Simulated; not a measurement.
# VSi2: valence-band photoemission, part 3 of 4

Aim: the valence spectrum of VSi2 from He I to hard X-rays, and which orbitals make each feature.

DFT, PBE, plane-wave PAW, default files, scalar-relativistic (the session's first sound run).

So far. Step 2 (The base run): At this lattice the functional leaves a pressure of 3.9 GPa, which widens the bands against the functional's own equilibrium. The starting moments died away, so the state found is non-magnetic. At the Fermi level the DOS is 6.44 states/eV a cell, and on the broadened curves V 3d holds 81 % of the total there. Step 3 (With PBEsol): No moment survives the cycle: this start ends non-magnetic.

## 4. Antiparallel moments

This step: DFT, PBE, plane-wave PAW, default files, scalar-relativistic.

The spectrum can hang on the magnetic order, so an antiparallel start is tried.

File input.yaml:

```yaml
crystal:
  lattice:
    - [4.5347995798, 0.0, 0.0]
    - [-2.2673997899, 3.9272516372, 0.0]
    - [0.0, 0.0, 6.31890063]
  atoms:
    - { symbol: V, position: [0.5, 0.0, 0.5], spin: 2.0 }
    - { symbol: V, position: [0.5, 0.5, 0.8333333333], spin: -2.0 }
    - { symbol: V, position: [0.0, 0.5, 0.1666666667], spin: 2.0 }
    - { symbol: Si, position: [0.32498645, 0.162493225, 0.1666666667] }
    - { symbol: Si, position: [0.837506775, 0.162493225, 0.8333333333] }
    - { symbol: Si, position: [0.162493225, 0.32498645, 0.5] }
    - { symbol: Si, position: [0.67501355, 0.837506775, 0.1666666667] }
    - { symbol: Si, position: [0.162493225, 0.837506775, 0.8333333333] }
    - { symbol: Si, position: [0.837506775, 0.67501355, 0.5] }
magnetization:
  spin_polarized: true
kpoints:
  mp_grid: { grid: [12, 12, 6] }
  band_path:
    path:
      - [[0.0, 0.0, 0.0], [0.5, 0.0, 0.0], [0.333333, 0.333333, 0.0], [0.0, 0.0, 0.0], [0.0, 0.0, 0.5], [0.5, 0.0, 0.5], [0.333333, 0.333333, 0.5], [0.0, 0.0, 0.5]]
      - [[0.5, 0.0, 0.5], [0.5, 0.0, 0.0]]
      - [[0.333333, 0.333333, 0.5], [0.333333, 0.333333, 0.0]]
    npoints: 10
scf:
  occupations: { method: fermi_dirac, width: 0.05 }
  n_extra_bands: 22
hamiltonian:
  xc: pbe
  pseudopotentials: { kind: paw }
output:
  forces: true
  stress: true
  dos:
    projected: true
    de: 0.05
    e_range: [-30, 12]
    nscf_kmesh: { grid: [18, 18, 10] }
  fatbands: true
```

Started as:

```
$ dft run input.yaml --threads 2 --pin off --max-ram 4096MiB --backend cpu --events-out ev --progress --plain --runs-dir out
```

Numbers of over 12 decimals in the logs are rounded to 6 here.

Output:

```text
scf.n_extra_bands = 22 over 32 filled bands (N_el = 63.0): the run solves 54 bands
Engine: dft, aarch64-unknown-linux-gnu
Pseudopotentials: kind: paw
Pseudopotential: V, paw, valence charge 13, recommended cutoff 420 eV (normal), V.paw
Pseudopotential: Si, paw, valence charge 4, recommended cutoff 420 eV (normal), Si.paw
Functional definition: PBE
  parameter kappa = 0.804
  parameter beta = 0.066725
  exchange = pbe_x(kappa = kappa, mu = beta*pi^2/3)
  correlation = pbe_c(beta = beta)
Crystal: 9 atoms, lattice volume = 112.535 Å³
Basis set: ecut = 420 eV, 2187 PW (Γ), exchange–correlation on 64×64×90 points (8 copies of the dense FFT grid, shifted against one another)
Bands: 54, of which v1, the nominal top of the filled ones, is band 32 counted from 1 (31 counted from 0)
Symmetry: 4 space group operations
Space group: C222 (ITA 21), of the structure as read, at distance tolerance 4.8e-5 Å
Magnetic group: BNS 21.38 (UNI 136), of the structure as read, at distance tolerance 4.8e-5 Å
k-points: 172 of 864 (time reversal used)
Non-local potential: V, projectors of the file, l = 0: 3, l = 1: 2, l = 2: 3, l = 3: 1
Non-local potential: Si, projectors of the file, l = 0: 2, l = 1: 2, l = 2: 2
PAW form: soft (Blöchl's): semilocal exchange-correlation on the pseudo side does not see the compensation charge
PAW one-centre angular grid: V, 590 points (default); XC on 64 Gauss nodes
PAW one-centre angular grid: Si, 110 points (default); XC on 64 Gauss nodes
Initial density: superposition of atomic densities (chi_scale 0.1, normalization cell)
Starting moments: Σ|m| = 6 μB on 3 of 9 sites
Initial wavefunctions: pseudopotential atomic-orbital guess
Functional: x = pbe(κ = 0.804, μ = 0.219515), c = pbe(β = 0.066725)
SCF iter   1: F=—  HF=-12559.165350 eV  |F-HF|=—  |Δ(HF+E_count)|=         —  Δρ=9.53e-2 (↑9.53e-2 ↓7.76e-2)  dr2=5.63e0  dr2_m=6.46e0  M=0.259 μB ∫|m|=0.787 μB  β_m=0.30  ethr=3.10e-3  ⟨swp⟩=5.3  Hψ=73825  notcnv=0  defer=1188
Mixer restart at iter 1: flushing history
preconditioner: auto → Kerker (q_TF=auto, 2.477 Å⁻¹)  [metal: Δε(μ)=0.002 eV  Ē_g=9.311 eV  σ=0.050 eV  W_gap=0.01  n_scr=22 (ndim 8)  ℏωp=21.9 eV  f_vac=0.000  D(μ)=5.11/eV (n_scr^D=40)]
spin=Collinear: Kerker preconditioning applied to the charge; magnetization (m = ρ↑ − ρ↓) channel mixes plain (no charge-response kernel on spin).
SCF iter   2: F=—  HF=-12555.720168 eV  |F-HF|=—  |Δ(HF+E_count)|=    3.45e0  Δρ=6.01e-2 (↑6.01e-2 ↓5.49e-2)  dr2=1.07e0  dr2_m=3.13e0  M=0.288 μB ∫|m|=0.783 μB  β_m=0.53  ethr=3.10e-3  ⟨swp⟩=3.0  Hψ=34486  notcnv=0  defer=4993
SCF iter   3: F=—  HF=-12556.143765 eV  |F-HF|=—  |Δ(HF+E_count)|=   4.24e-1  Δρ=2.10e-2 (↑1.71e-2 ↓2.10e-2)  dr2=7.92e-1  dr2_m=2.78e-1  M=0.222 μB ∫|m|=0.497 μB  β_m=0.77  ethr=1.69e-3  ⟨swp⟩=2.3  Hψ=23716  notcnv=0  defer=4993
SCF iter   4: F=—  HF=-12556.430667 eV  |F-HF|=—  |Δ(HF+E_count)|=   2.87e-1  Δρ=3.48e-3 (↑3.05e-3 ↓3.48e-3)  dr2=5.63e-2  dr2_m=4.68e-3  M=0.090 μB ∫|m|=0.137 μB  β_m=0.87  ethr=1.26e-3  ⟨swp⟩=2.2  Hψ=27946  notcnv=0  defer=4952
SCF iter   5: F=—  HF=-12556.429938 eV  |F-HF|=—  |Δ(HF+E_count)|=   7.29e-4  Δρ=3.47e-3 (↑3.47e-3 ↓2.59e-3)  dr2=4.54e-2  dr2_m=2.99e-4  M=0.044 μB ∫|m|=0.057 μB  β_m=0.94  ethr=8.94e-5  ⟨swp⟩=2.2  Hψ=28092  notcnv=0  defer=4880
SCF iter   6: F=—  HF=-12556.440303 eV  |F-HF|=—  |Δ(HF+E_count)|=   1.04e-2  Δρ=1.20e-3 (↑1.20e-3 ↓7.55e-4)  dr2=2.48e-3  dr2_m=5.18e-4  M=0.034 μB ∫|m|=0.045 μB  β_m=0.89  ethr=7.20e-5  ⟨swp⟩=2.2  Hψ=24897  notcnv=0  defer=4880
SCF iter   7: F=—  HF=-12556.441154 eV  |F-HF|=—  |Δ(HF+E_count)|=   8.51e-4  Δρ=6.63e-4 (↑6.63e-4 ↓2.75e-4)  dr2=2.80e-4  dr2_m=2.15e-4  M=0.021 μB ∫|m|=0.027 μB  β_m=0.94  ethr=3.93e-6  ⟨swp⟩=2.5  Hψ=27272  notcnv=0  defer=4880
SCF iter   8: F=—  HF=-12556.441179 eV  |F-HF|=—  |Δ(HF+E_count)|=   2.44e-5  Δρ=3.34e-4 (↑3.34e-4 ↓1.56e-4)  dr2=1.94e-4  dr2_m=3.82e-5  M=0.012 μB ∫|m|=0.015 μB  β_m=0.97  ethr=4.44e-7  ⟨swp⟩=2.7  Hψ=28583  notcnv=0  defer=4880
SCF iter   9: F=—  HF=-12556.441172 eV  |F-HF|=—  |Δ(HF+E_count)|=   6.72e-6  Δρ=1.20e-4 (↑1.20e-4 ↓7.06e-5)  dr2=4.40e-5  dr2_m=3.47e-6  M=-0.002 μB ∫|m|=0.003 μB  β_m=0.99  ethr=3.08e-7  ⟨swp⟩=2.4  Hψ=28446  notcnv=0  defer=4880
SCF iter  10: F=—  HF=-12556.441212 eV  |F-HF|=—  |Δ(HF+E_count)|=   3.94e-5  Δρ=3.86e-5 (↑3.86e-5 ↓2.42e-5)  dr2=3.58e-6  dr2_m=5.58e-7  M=-0.000 μB ∫|m|=0.001 μB  β_m=0.99  ethr=6.99e-8  ⟨swp⟩=2.0  Hψ=20404  notcnv=0  defer=4880
SCF iter  11: F=—  HF=-12556.441211 eV  |F-HF|=—  |Δ(HF+E_count)|=   6.84e-8  Δρ=5.43e-6 (↑1.89e-6 ↓5.43e-6)  dr2=3.75e-8  dr2_m=1.09e-8  M=0.000 μB ∫|m|=0.000 μB  β_m=1.00  ethr=5.69e-9  ⟨swp⟩=2.1  Hψ=21789  notcnv=0  defer=4880
SCF iter  12: F=—  HF=-12556.441211 eV  |F-HF|=—  |Δ(HF+E_count)|=   5.40e-9  Δρ=1.79e-6 (↑1.36e-6 ↓1.79e-6)  dr2=1.40e-8  dr2_m=5.13e-10  M=0.000 μB ∫|m|=0.000 μB  β_m=1.00  ethr=5.95e-11  ⟨swp⟩=2.7  Hψ=29185  notcnv=0  defer=4880
SCF iter  13: F=-12556.441211 eV  HF=-12556.441211 eV  |F-HF|=2.21e-8  |Δ(HF+E_count)|=  1.91e-10  Δρ=1.81e-6 (↑1.81e-6 ↓1.68e-6)  dr2=2.35e-8  dr2_m=1.05e-11  M=0.000 μB ∫|m|=0.000 μB  ethr=2.23e-11  ⟨swp⟩=7.7  Hψ=93247  notcnv=0
SCF 1 converged in 13 iterations: F = -12556.441211 eV  dr2 = 2.35e-8
[...]
WARN: the starting moments were not kept: the SCF closed with an absolute magnetisation of 1.4e-5 μB, where they sum to 6 μB in size (3 sites). That is at most 0.1 of that sum. Measured as dr2_m measures the in/out step, that magnetisation stands 4.6e-11 eV from none, at or under the dr2_threshold of 1.0e-7 eV: it is no larger than a step whose dr2_m would equal this threshold. The system may hold no moment; this SCF [...]
NSCF: frozen V_eff on 93 k-points
NSCF: frozen V_eff on 546 k-points
```

The job ended after 12 min (2 threads of Arm Neoverse V2, shared host; peak memory 2.6 GiB).

The run was cut off at the time limit after its SCF cycle had converged; no result of it is taken.

## 5. With LDA

This step: DFT, LDA, plane-wave PAW, default files, scalar-relativistic.

The run is repeated with LDA on the same cell, to see how much the levels hang on the functional.

Changes to input.yaml since step 4:

```diff
@@ -7,3 +7,3 @@
     - { symbol: V, position: [0.5, 0.0, 0.5], spin: 2.0 }
-    - { symbol: V, position: [0.5, 0.5, 0.8333333333], spin: -2.0 }
+    - { symbol: V, position: [0.5, 0.5, 0.8333333333], spin: 2.0 }
     - { symbol: V, position: [0.0, 0.5, 0.1666666667], spin: 2.0 }
@@ -29,3 +29,3 @@
 hamiltonian:
-  xc: pbe
+  xc: lda
   pseudopotentials: { kind: paw }
```

Output:

```text
[...]
Crystal: 9 atoms, lattice volume = 112.535 Å³
Basis set: ecut = 420 eV, 2187 PW (Γ)
Bands: 54, of which v1, the nominal top of the filled ones, is band 32 counted from 1 (31 counted from 0)
Symmetry: 12 space group operations
[...]
k-points: 76 of 864 (time reversal used)
[...]
Starting moments: Σ|m| = 6 μB on 3 of 9 sites
[...]
SCF iter   1: F=—  HF=-12241.364908 eV  |F-HF|=—  |Δ(HF+E_count)|=         —  Δρ=1.16e-1 (↑1.16e-1 ↓5.55e-2)  dr2=5.75e0  dr2_m=7.12e0  M=0.341 μB ∫|m|=0.427 μB  β_m=0.30  ethr=3.10e-3  ⟨swp⟩=5.6  Hψ=33079  notcnv=0  defer=372
[...]
SCF iter  11: F=-12238.448070 eV  HF=-12238.448070 eV  |F-HF|=3.20e-10  |Δ(HF+E_count)|=   1.61e-9  Δρ=2.45e-7 (↑2.32e-7 ↓2.45e-7)  dr2=3.64e-10  dr2_m=1.23e-13  M=0.000 μB ∫|m|=0.000 μB  ethr=1.68e-11  ⟨swp⟩=7.4  Hψ=39748  notcnv=0
SCF 1 converged in 11 iterations: F = -12238.448070 eV  dr2 = 3.64e-10
[...]
SCF converged after 11 iterations
Magnetization: 0.0000 μB (31.5000 up, 31.5000 down)
Absolute magnetization: 0.0000 μB (∫|ρ↑−ρ↓|, with the PAW one-centre terms)
[...]
Per-site moments (μB) at R_I (Å): [(4.0413770704494337e-7, 1.026635), (4.041377069493629e-7, 1.026635), (4.0413770690912555e-7, 1.026635), (-3.904397113773238e-9, 1.015911), (-3.9043971529532505e-9, 1.015911), (-3.904397085742833e-9, 1.015911), (-3.9043970276123945e-9, 1.015911), (-3.904396963295541e-9, 1.015911), (-3.904397077461609e-9, 1.015911)]
Free energy (F): -12238.448070 eV
[...]
Internal energy: -12238.399926 eV  (E = F + TS)
E sigma→0 (E₀):  -12238.423998 eV
Entropy (-TS):   -0.048144 eV (-5.349 meV/atom)
Fermi energy:    14.123184 eV
[...]
--- Forces (eV/Å), atoms counted from 1 ---
  atom   1  V      0.00000000     0.00000000     0.00000000
  atom   2  V     -0.00000000     0.00000000    -0.00000000
  atom   3  V      0.00000000    -0.00000000     0.00000000
  atom   4  Si     0.07948954     0.04589331     0.00000000
  atom   5  Si    -0.07948954     0.04589331    -0.00000000
  atom   6  Si     0.00000000     0.09178662     0.00000000
  atom   7  Si    -0.07948954    -0.04589331     0.00000000
  atom   8  Si     0.07948954    -0.04589331    -0.00000000
  atom   9  Si     0.00000000    -0.09178662     0.00000000
  max |Σ_I F_I| component: 1.90e-16 eV/Å
--- Stress (GPa, compression-positive) ---
       -4.808748       0.000000      -0.000000
        0.000000      -4.808748      -0.000000
        0.000000       0.000000      -4.540838
  P = ⅓ Tr σ = -4.7194 GPa (-47.194 kbar)
--- Band table (eV; the first three rows and the last of 152) ---
  k-point 0 ↑: bands = [... 28 lower, 11.9946, 12.3061, 12.3061, 12.4611, 14.4896, 16.2559, 16.6024, 16.6024, ... 18 higher]
  k-point 1 ↑: bands = [... 28 lower, 12.2388, 12.3977, 12.4272, 12.8045, 14.6490, 16.3276, 16.5296, 16.6680, ... 18 higher]
  k-point 2 ↑: bands = [... 28 lower, 12.2200, 12.3474, 12.4771, 13.9190, 14.8505, 16.3883, 16.5081, 16.5274, ... 18 higher]
  k-point 75 ↓: bands = [... 28 lower, 13.6624, 13.6624, 14.0231, 14.0231, 14.6551, 15.4447, 15.9792, 15.9792, ... 18 higher]
```

The job ended after 3.8 min (2 threads; peak memory 1.3 GiB).

Numbers from this step:

```yaml
free_energy: -12238.4481 eV
energy_at_zero_smearing: -12238.4240 eV
smearing_term_ts: 0.04814 eV
fermi_energy: 14.12 eV
pressure: -4.719 GPa
share_of_occupied_states_in_no_projected_shell: 0.0197 of the occupied states in the window
dos_at_the_fermi_level: 6.512 states/eV/cell
```

The electronic bands at the labelled points (eV, zero at the Fermi level; # counts the bands kept):

| point | up #18 | up #19 | up #20 | up #21 | down #18 | down #19 | down #20 | down #21 |
| --- | --- | --- | --- | --- | --- | --- | --- | --- |
| Γ | -1.82 | -1.82 | -1.66 | 0.37 | -1.82 | -1.82 | -1.66 | 0.37 |
| halfway | -1.39 | -1.04 | -1.03 | 0.12 | -1.39 | -1.04 | -1.03 | 0.12 |
| M | -0.59 | -0.12 | 0.05 | 0.43 | -0.59 | -0.12 | 0.05 | 0.43 |
| halfway | -0.86 | -0.03 | 0.13 | 0.36 | -0.86 | -0.03 | 0.13 | 0.36 |
| K | -1.19 | 0.16 | 0.16 | 0.29 | -1.19 | 0.16 | 0.16 | 0.29 |
| halfway | -1.05 | -0.87 | -0.63 | 0.07 | -1.05 | -0.87 | -0.63 | 0.07 |
| Γ | -1.82 | -1.82 | -1.66 | 0.37 | -1.82 | -1.82 | -1.66 | 0.37 |
| halfway | -1.73 | -1.68 | -0.74 | 0.65 | -1.73 | -1.68 | -0.74 | 0.65 |
| A | -1.86 | -1.61 | 0.55 | 0.55 | -1.86 | -1.61 | 0.55 | 0.55 |
| halfway | -1.48 | -1.41 | 0.29 | 0.57 | -1.48 | -1.41 | 0.29 | 0.57 |
| L | -1.28 | -0.47 | -0.06 | 0.85 | -1.28 | -0.47 | -0.06 | 0.85 |
| halfway | -0.40 | -0.31 | -0.14 | 0.71 | -0.40 | -0.31 | -0.14 | 0.71 |
| H | -0.46 | -0.10 | -0.10 | 0.53 | -0.46 | -0.10 | -0.10 | 0.53 |
| halfway | -1.30 | -1.23 | 0.21 | 0.64 | -1.30 | -1.23 | 0.21 | 0.64 |
| A | -1.86 | -1.61 | 0.55 | 0.55 | -1.86 | -1.61 | 0.55 | 0.55 |
| jump to L | -1.28 | -0.47 | -0.06 | 0.85 | -1.28 | -0.47 | -0.06 | 0.85 |
| halfway | -0.64 | -0.54 | -0.01 | 0.62 | -0.64 | -0.54 | -0.01 | 0.62 |
| M | -0.59 | -0.12 | 0.05 | 0.43 | -0.59 | -0.12 | 0.05 | 0.43 |
| jump to H | -0.46 | -0.10 | -0.10 | 0.53 | -0.46 | -0.10 | -0.10 | 0.53 |
| halfway | -0.80 | 0.07 | 0.15 | 0.38 | -0.80 | 0.07 | 0.15 | 0.38 |
| K | -1.19 | 0.16 | 0.16 | 0.29 | -1.19 | 0.16 | 0.16 | 0.29 |

Of the projections kept (V s, V d, Si s, Si p, not projected), the largest for each band there; the rest of the weight can lie on other orbitals:

| point | up #18 | up #19 | up #20 | up #21 | down #18 | down #19 | down #20 | down #21 |
| --- | --- | --- | --- | --- | --- | --- | --- | --- |
| Γ | V d 0.68 | V d 0.68 | Si p 0.67 | V d 0.89 | V d 0.68 | V d 0.68 | Si p 0.67 | V d 0.89 |
| M | V d 0.83 | V d 0.90 | V d 0.69 | V d 0.88 | V d 0.83 | V d 0.90 | V d 0.69 | V d 0.88 |
| K | V d 0.64 | V d 0.82 | V d 0.82 | V d 0.92 | V d 0.64 | V d 0.82 | V d 0.82 | V d 0.92 |
| Γ | V d 0.68 | V d 0.68 | Si p 0.67 | V d 0.89 | V d 0.68 | V d 0.68 | Si p 0.67 | V d 0.89 |
| A | V d 0.47 | V d 0.91 | V d 0.91 | V d 0.91 | V d 0.47 | V d 0.91 | V d 0.91 | V d 0.91 |
| L | V d 0.45 | V d 0.79 | V d 0.81 | V d 0.83 | V d 0.45 | V d 0.79 | V d 0.81 | V d 0.83 |

The DOS has structure finer than the step of the table below, so its rows give means over 1 eV, whole bins alone (the curve runs from -15.1 to 7.42 eV). Peaks (eV: height): total -1.7: 13.1, 1.7: 9.29, 2.1: 10.8, 2.3: 10.3; Si 3p -1.8: 4.66, 4.6: 3.21, 6.6: 2.89, 6.9: 2.89; V 3d -1.7: 8.02, 1.5: 6.65, 1.7: 6.83, 2.1: 7.38; Si 3s -8.8: 1.30, -7.0: 1.34, 2.5: 1.27, 3.3: 1.65; V 4p* 5.7: 1.25, 6.2: 1.34, 6.6: 1.54, 7.3: 1.57.

* holds the states left over by the projection beside any projected weight of its own. DOS against E, zero at the Fermi level; means over each step; values in states/eV/cell:

| E (eV) | total | Si 3p | V 3d | Si 3s | V 4p* | V 4s |
| --- | --- | --- | --- | --- | --- | --- |
| -14 | 0.0150 | 4.6e-4 | 2.3e-5 | 0.00855 | 1.1e-5 | 0.00590 |
| -13 | 0.618 | 0.0975 | 0.00262 | 0.342 | 0.00321 | 0.172 |
| -12 | 1.30 | 0.380 | 0.0187 | 0.715 | 0.0171 | 0.171 |
| -11 | 1.38 | 0.499 | 0.0423 | 0.734 | 0.0232 | 0.0847 |
| -10 | 1.65 | 0.653 | 0.0982 | 0.813 | 0.0270 | 0.0557 |
| -9 | 2.01 | 0.878 | 0.182 | 0.853 | 0.0251 | 0.0688 |
| -8 | 1.65 | 0.706 | 0.180 | 0.695 | 0.0231 | 0.0482 |
| -7 | 2.32 | 0.887 | 0.295 | 1.01 | 0.0406 | 0.0878 |
| -6 | 2.08 | 1.27 | 0.287 | 0.402 | 0.0320 | 0.0883 |
| -5 | 3.19 | 2.08 | 0.541 | 0.401 | 0.0607 | 0.102 |
| -4 | 3.00 | 1.82 | 0.647 | 0.353 | 0.0679 | 0.110 |
| -3 | 4.32 | 2.19 | 1.35 | 0.516 | 0.147 | 0.113 |
| -2 | 9.13 | 3.69 | 4.68 | 0.349 | 0.333 | 0.0816 |
| -1 | 4.63 | 1.09 | 3.20 | 0.157 | 0.171 | 0.0146 |
| 0 | 3.92 | 0.443 | 3.23 | 0.0699 | 0.164 | 0.0148 |
| 1 | 2.81 | 0.321 | 2.26 | 0.124 | 0.0835 | 0.0170 |
| 2 | 8.20 | 1.49 | 5.57 | 0.748 | 0.289 | 0.109 |
| 3 | 6.49 | 1.59 | 2.82 | 1.04 | 0.592 | 0.457 |
| 4 | 5.66 | 2.08 | 1.62 | 0.819 | 0.695 | 0.449 |
| 5 | 4.82 | 2.09 | 0.957 | 0.475 | 0.945 | 0.347 |
| 6 | 4.15 | 1.96 | 0.583 | 0.247 | 1.05 | 0.313 |

The two runs compared:

| quantity | this run | base run | difference |
| --- | --- | --- | --- |
| DOS at the Fermi level (states/eV/cell) | 6.5118 | 6.4426 | 0.0692 |

The starting moments have collapsed: the run ends non-magnetic.

[end of part 3 of 4]

[Logs are printed without paths, hosts, clocks, repeated set-up lines and the standing remarks that a program may print on its own settings, such as how far it seeks lower states.]

[Hosts, paths, dates, database ids (printed as entryN), source tags and the programs' standing remarks are cut or masked in the printed files.]

[Maps of the electrostatic potential energy from the program leave out the sawtooth potential of an applied field or a dipole correction, so their vacuum need not be flat; work functions include it.]

[Peak lists hold at most the 14 tallest peaks of each spectrum; further lines can be left out.]
